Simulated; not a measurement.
# GaH3 (model cell, started as ReO3 type): following an unstable mode

Aim: this structure of GaH3 (model cell, started as ReO3 type) is to be tested for unstable modes, and one is followed downhill.

Calculated with an electronic-structure code; DFT LDA, scalar-relativistic, plane waves, PAW.

Most raw output is cut from this account.

The structure was built from a prototype and need not be the compound's stable phase.

### Step 1. The structure

It takes space group Pm-3m (No. 221, cubic). The conventional cell has a = 3.438 Å, b = 3.438 Å, c = 3.438 Å, α = 90.00°, β = 90.00°, γ = 90.00°. Ga has 6 H at 1.72 Å nearest. Nearest to H lie 2 Ga at 1.72 Å. Farther neighbours are not listed.

As a file:

```cif
data_structure
_symmetry_space_group_name_H-M 'P 1'
_symmetry_Int_Tables_number 1
_cell_length_a 3.4375
_cell_length_b 3.4375
_cell_length_c 3.4375
_cell_angle_alpha 90.000
_cell_angle_beta 90.000
_cell_angle_gamma 90.000
_cell_volume 40.62
loop_
_atom_site_label
_atom_site_type_symbol
_atom_site_fract_x
_atom_site_fract_y
_atom_site_fract_z
_atom_site_occupancy
Ga1 Ga 0.00000 0.00000 0.00000 1
H2 H 0.50000 0.00000 0.00000 1
H3 H 0.00000 0.50000 0.00000 1
H4 H 0.00000 0.00000 0.50000 1
```

### Step 2. Phonons on a q mesh

The cell comes from relaxations at this level that are not shown. Stability and thermal properties need the whole zone. Linear response on a 2×2×2 q mesh gives force constants as far as a supercell of that size would.

File input.yaml:

```yaml
crystal:
  lattice:
    - [3.4375096482, 0.0, 0.0]
    - [0.0, 3.4375096482, 0.0]
    - [0.0, 0.0, 3.4375096482]
  atoms:
    - { symbol: Ga, position: [0.0, 0.0, 0.0] }
    - { symbol: H, position: [0.5, 0.0, 0.0] }
    - { symbol: H, position: [0.0, 0.5, 0.0] }
    - { symbol: H, position: [0.0, 0.0, 0.5] }
kpoints:
  mp_grid: { grid: [10, 10, 10] }
hamiltonian:
  xc: lda
scf:
  occupations: { method: methfessel_paxton, width: 0.15 }
output:
  eigenvalues: true
phonons:
  method: dfpt
  qmesh: [2, 2, 2]
  temperatures: { t_max: 1000, t_step: 50 }
  qpath:
    path:
      - [[0.0, 0.0, 0.0], [0.0, 0.5, 0.0], [0.5, 0.5, 0.0], [0.0, 0.0, 0.0], [0.5, 0.5, 0.5], [0.0, 0.5, 0.0]]
      - [[0.5, 0.5, 0.5], [0.5, 0.5, 0.0]]
    npoints: 10
```

The run is started by

```console
$ dft run input.yaml --threads 4 --pin off --max-ram 7168MiB --backend cpu --events-out ev --progress --plain --runs-dir out
```

It took 29 s on 4 threads of Arm Neoverse V2, shared host; peak memory 0.55 GiB; 1.8 min of CPU time.

Numbers from this step:

| Quantity | Value |
| --- | --- |
| volume per atom | 10.15 Å³ |
| gap on the k-mesh | 0 eV |
| sum-rule residual before enforcement | 2.72e-6 eV/Å² |
| lowest frequency on the path | -121.2 cm⁻¹ |
| point group | m-3m |
| highest frequency on the path or at a solved wavevector | 1836 cm⁻¹ |
| highest optical mode at the zone centre (no LO-TO term) | 1674 cm⁻¹ |
| lowest optical zone-centre mode | 345.4 cm⁻¹ |
| lowest mode on the q mesh (acoustic modes at Γ apart) | -121.2 cm⁻¹ |

Frequencies (cm⁻¹) solved at each irreducible wavevector; negative means imaginary. Frequencies by wavevector, by row:

```
q in reciprocal lattice units  star  mode 1  mode 2  mode 3  mode 4  mode 10  mode 11  mode 12
                        0 0 0     1       0       0       0   345.4     1674     1674     1674
                     0 0 -0.5     3    61.6    61.6   222.2     414     1511     1657     1657
                  0 -0.5 -0.5     3  -121.2    74.3   228.9   228.9     1038     1638     1742
               -0.5 -0.5 -0.5     1   -69.4   -69.4   -69.4   246.4     1278     1278     1836
```

Interpolated from a 2×2×2 q mesh, rough between the solved points. The phonon branches at the labelled points (cm⁻¹):

```
    point  branch 1  branch 2  branch 3  branch 4  branch 9  branch 10  branch 11  branch 12
        Γ         0         0         0       345       473       1674       1674       1674
  halfway        49        49       153       397       528       1598       1666       1666
        X        62        62       222       414       646       1511       1657       1657
  halfway        70       159       221       307       753       1265       1648       1727
        M      -121        74       229       229       798       1038       1638       1742
  halfway        62       137       167       356       676       1419       1657       1720
        Γ         0         0         0       345       473       1674       1674       1674
  halfway       150       150       176       361       676       1441       1441       1795
        R       -69       -69       -69       246       762       1278       1278       1836
  halfway       163       174       222       289       751       1270       1463       1805
        X        62        62       222       414       646       1511       1657       1657
jump to R       -69       -69       -69       246       762       1278       1278       1836
  halfway       -99       179       230       230       780       1164       1434       1818
        M      -121        74       229       229       798       1038       1638       1742
```

Symmetry leaves 4 wavevectors to solve. The lowest mode among them, the acoustic zeros apart, lies at q = (0, -0.5, -0.5) and is imaginary, 121.2i cm⁻¹, so the energy falls along it.

### Step 3. The mode frozen in, largest atomic shift 0 Å

The mode followed lies at q = (-0.5, -0.5, -0.5) with frequency 69.4i cm⁻¹ and is 3-fold degenerate, one of the unstable modes though not the softest. At small amplitude the distorted cell has space group no. 74 by a symmetry search on the positions. The undistorted cell that holds it gives the zero of energy on the same k mesh.

System of this step: GaH3 (model cell, started as ReO3 type). Symmetry: Pm-3m, No. 221, cubic system. Conventional cell: a = 3.438 Å, b = 3.438 Å, c = 3.438 Å, α = 90.00°, β = 90.00°, γ = 90.00°. Nearest to Ga lie 6 H at 1.72 Å. H has 2 Ga at 1.72 Å nearest. Farther neighbours are not listed.

File input.yaml:

```yaml
crystal:
  lattice:
    - [3.4375096482, 3.4375096482, 0.0]
    - [3.4375096482, 0.0, 3.4375096482]
    - [3.4375096482, 0.0, -3.4375096482]
  atoms:
    - { symbol: Ga, position: [0.0, 0.0, 0.0] }
    - { symbol: Ga, position: [0.0, 0.5, 0.5] }
    - { symbol: H, position: [0.0, 0.75, 0.75] }
    - { symbol: H, position: [0.0, 0.25, 0.25] }
    - { symbol: H, position: [0.5, 0.75, 0.75] }
    - { symbol: H, position: [0.5, 0.25, 0.25] }
    - { symbol: H, position: [0.0, 0.75, 0.25] }
    - { symbol: H, position: [0.0, 0.25, 0.75] }
kpoints:
  mp_grid: { grid: [10, 10, 10] }
hamiltonian:
  xc: lda
scf:
  occupations: { method: methfessel_paxton, width: 0.15 }
output:
  forces: true
  stress: true
  eigenvalues: true
```

The job ended after 1.4 s (4 threads; peak memory 0.38 GiB).

Numbers from this step:

- pressure: -0.1224 GPa
- energy from the undistorted cell: 0 meV/atom

The run ends at a pressure of -0.12 GPa.

### Step 4. The mode frozen in, largest atomic shift 0.14 Å

The atoms are moved along the unstable eigenvector, the largest shift by 0.14 Å, with the cell fixed.

input.yaml, the sections that differ from step 3:

```yaml
crystal:
  lattice:
    - [3.4375096482, 3.4375096482, 0.0]
    - [3.4375096482, 0.0, 3.4375096482]
    - [3.4375096482, 0.0, -3.4375096482]
  atoms:
    - { symbol: Ga, position: [0.0, 0.0, 0.0] }
    - { symbol: Ga, position: [0.0, 0.5, 0.5] }
    - { symbol: H, position: [0.0, 0.7356007751, 0.7643992249] }
    - { symbol: H, position: [0.0, 0.2643992249, 0.2356007751] }
    - { symbol: H, position: [0.5, 0.7356007751, 0.7643992249] }
    - { symbol: H, position: [0.5, 0.2643992249, 0.2356007751] }
    - { symbol: H, position: [-0.0287984499, 0.7787984499, 0.2787984499] }
    - { symbol: H, position: [0.0287984499, 0.2212015501, 0.7212015501] }
# kpoints, hamiltonian, scf, output: as in step 3
```

The job ended after 4.2 s (4 threads; peak memory 0.53 GiB).

Numbers from this step:

```yaml
pressure: -0.4682 GPa
energy_from_the_undistorted_cell: -0.073 meV/atom
```

The energy, extrapolated to zero smearing, is -0.07 meV/atom against the undistorted cell.

The run ends at a pressure of -0.47 GPa, with forces up to 0.0018 eV/Å.

### Step 5. Energy along the mode, all amplitudes (two of the runs are shown above)

An imaginary frequency means negative curvature, so the energy should fall and then rise again as anharmonic terms take over.

This step gave:

```
depth at the lowest point sampled  : 0.073 meV/atom
largest atomic shift at that point : 0.14 Å
```

The energy from the parent by largest atomic shift:

```
largest atomic shift (Å)  energy from the parent (meV/atom)
                   0.000                                  0
                   0.040                             -0.012
                   0.080                             -0.043
                   0.140                             -0.073
                   0.220                              0.134
                   0.320                               1.44
                   0.450                               6.25
```

Displacement at unit largest shift by atom:

```
atom   x (Å)   y (Å)   z (Å)   size
 Ga1   0.000   0.000   0.000  0.000
 Ga2   0.000   0.000   0.000  0.000
  H3   0.000   0.000  -0.707  0.707
  H4   0.000   0.000   0.707  0.707
  H5   0.000   0.000  -0.707  0.707
  H6   0.000   0.000   0.707  0.707
  H7   0.707  -0.707   0.000  1.000
  H8  -0.707   0.707   0.000  1.000
```

The lowest of the steps tried is at 0.14 Å, 0.073 meV/atom below the parent; the bottom of the well need not coincide with a step.

### Step 6. Relaxing from the distorted cell

Starting from the lowest point found, all atoms and the cell are let go, so that strain and other modes of the same symmetry can join in.

Changes to input.yaml since step 4:

```diff
@@ -24 +24,10 @@
   eigenvalues: true
+  write_density: true
+  write_potential: true
+  elf: true
+  volumetric_format: npy
+relax:
+  adjacent_minimum: "off"
+  f_tol: 0.002
+  max_steps: 120
+  cell: { stress_tol: 0.03 }
```

Elapsed: 72 s, on 4 threads; peak memory 0.58 GiB; 4.7 min of CPU time.

Step by step:

```
step  energy less that of the first step (eV)  largest force component (eV/Å)  pressure (GPa)  volume (Å³)
   1                                   0.0000                          0.0013           -0.47        81.24
   2                                  -0.0015                          0.0030           -0.09        80.73
   3                                  -0.0018                          0.0039            0.02        80.55
   4                                  -0.0039                          0.0047           -0.03        80.02
   5                                  -0.0053                          0.0075            0.06        79.56
   6                                  -0.0068                          0.0085            0.05        79.15
   7                                  -0.0203                          0.0200           -0.69        77.33
   8                                  -0.0489                          0.0294           -0.94        74.94
   9                                  -0.0804                          0.0900           -0.96        70.15
  10                                  -0.0883                          0.0300           -0.14        70.91
  11                                  -0.0918                          0.0033            0.03        69.94
  12                                  -0.0918                          0.0002            0.00        69.93
 13*                                  -0.0850                          0.0001           -0.09        69.93
  14                                  -0.0853                          0.0015            0.03        69.70
  15                                  -0.0853                          0.0001            0.00        69.73
 16*                                  -0.0851                          0.0001            0.00        69.73
```

Relaxation steps marked * repeat the geometry before them on a plane-wave basis chosen anew for their cell, so energy and pressure can jump there.

The run keeps the 8 symmetry operations that it works with, so distortions that break them were not tested.

```
conventional cell, symmetrised  before  after   change
                         a (Å)   4.861  4.853   -0.2 %
                         b (Å)   6.875  6.448   -6.2 %
                         c (Å)   4.861  4.457   -8.3 %
              volume (Å³/atom)   10.15   8.72  -14.2 %
```

The atoms that moved most (Å, as changes of fractional coordinates times the final cell):

```
atom      dx      dy      dz  length
  H8  -0.378   0.378   0.000   0.535
  H7   0.378  -0.378   0.000   0.535
  H3   0.000   0.000  -0.416   0.416
  H5   0.000   0.000  -0.416   0.416
  H4   0.000   0.000   0.416   0.416
  H6   0.000   0.000   0.416   0.416
```

This step gave:

| Quantity | Value |
| --- | --- |
| pressure | 2.82e-4 GPa |
| volume per atom | 8.717 Å³ |

Electrostatic potential energy in the bc plane of the conventional cell at fractional x = 0.000, with atoms of Ga and H within 0.2 Å of it. With pseudopotentials it is smooth inside the atoms' cores, unlike the true potential.

Values in eV, 7 rows by 16 columns, each cell a mean:
```
-19 -17  -3   5   6   2 -12 -19 -19 -17  -5  -8 -12  -3 -13 -19
 -3   1   5   7   8   6   3  -2  -3   1   4  -3  -8   3   3  -2
  7   8   8   9   9   8   8   8   7   8   8   8   8   8   8   8
  8   9   9   9   9   9   9   8   8   9   9   9   9   9   9   8
  7   7   8   7   7   8   7   7   7   7   8   8   9   8   7   7
 -9  -4   2  -9 -14   0   0  -7  -9  -4   4   7   7   6   0  -7
-18 -18  -6  -4  -6  -2 -15 -19 -18 -18  -6   4   5   0 -15 -19
```
Columns run along b (6.4 Å; values clipped at the 3rd and 97th percentile), rows up along c (4.5 Å), edges of the conventional cell, whose origin can differ from the input's. Atoms in or near the plane, at fractional coordinates: Ga at (0.00, 0.00), Ga at (0.50, 0.00), H at (0.25, 0.15), H at (0.75, 0.85).

Valence density in the bc plane of the conventional cell at fractional x = 0.000, with atoms of Ga and H within 0.2 Å of it. It is the smooth field of the valence electrons, not physical close to the nuclei.

Ten steps, logarithmic in the rise over the least value, from '0' (0 e/Å³) to '9' (35 e/Å³), each cell a mean:
```
852100137852222137
421000013421232123
110000001111122111
000000000000000000
000000000000000000
000000000000000000
000000000000000000
000000000000000000
000011000000000000
211232111210000011
632232125631000125
962111148962111148
```
Columns run along b (6.4 Å), rows up along c (4.5 Å), edges of the conventional cell, whose origin can differ from the input's. Atoms in or near the plane, at fractional coordinates: Ga at (0.00, 0.00), Ga at (0.50, 0.00), H at (0.25, 0.15), H at (0.75, 0.85).

ELF in the bc plane of the conventional cell at fractional x = 0.000, with atoms of Ga and H within 0.2 Å of it. It is the smooth field of the valence electrons, not physical close to the nuclei.

Ten even steps from '_' (0.01) to '@' (1.00), each cell a mean:
```
__..::--==--::..____..--##@@%%==..__
..::::......::::....::==%%@@@@**::..
::::::..____..::::::::==@@@@@@##--::
..::..______....::....::**@@%%==....
________________________..--::..____
____________________________________
____________________________________
..__..==**++::____....__________....
::::==%%@@@@**::::::::..______..::::
::::==@@@@@@##--::::::::..____..::::
__..--%%@@@@++::..__..::::..::::::..
..__::**%%##--..__..__::==**++::..__
```
Columns run along b (6.4 Å), rows up along c (4.5 Å), edges of the conventional cell, whose origin can differ from the input's. Atoms in or near the plane, at fractional coordinates: Ga at (0.00, 0.00), Ga at (0.50, 0.00), H at (0.25, 0.15), H at (0.75, 0.85).

The distorted start has space group Imma; the relaxation ends in Imma.

### Step 7. The new phase in its own primitive cell

The relaxed structure is symmetrised, reduced to its primitive cell and relaxed tightly, as its phonons need.

File input.yaml:

```yaml
crystal:
  lattice:
    - [-2.4264112644, 3.2238646022, 2.2286574784]
    - [2.4264112644, -3.2238646022, 2.2286574784]
    - [2.4264112644, 3.2238646022, -2.2286574784]
  atoms:
    - { symbol: Ga, position: [0.0, 0.0, 0.0] }
    - { symbol: Ga, position: [0.5, 0.0, 0.5] }
    - { symbol: H, position: [0.8288568012, 0.0, 0.3288568012] }
    - { symbol: H, position: [0.1711431988, 0.0, 0.6711431988] }
    - { symbol: H, position: [0.8288568012, 0.5, 0.8288568012] }
    - { symbol: H, position: [0.1711431988, 0.5, 0.1711431988] }
    - { symbol: H, position: [0.3987486345, 0.1487486345, 0.25] }
    - { symbol: H, position: [0.6012513655, 0.8512513655, 0.75] }
kpoints:
  mp_grid: { grid: [10, 10, 10] }
hamiltonian:
  xc: lda
scf:
  occupations: { method: methfessel_paxton, width: 0.15 }
output:
  forces: true
  stress: true
  eigenvalues: true
relax:
  adjacent_minimum: "off"
  f_tol: 0.001
  max_steps: 60
  cell: { stress_tol: 0.01 }
```

Elapsed: 7.3 s, on 4 threads; peak memory 0.53 GiB.

[end of part 1 of 2]

[Logs are printed without paths, hosts, clocks, repeated set-up lines and the standing remarks that a program may print on its own settings, such as how far it seeks lower states.]

[Hosts, paths, dates, database ids (printed as entryN), source tags and the programs' standing remarks are cut or masked in the printed files.]
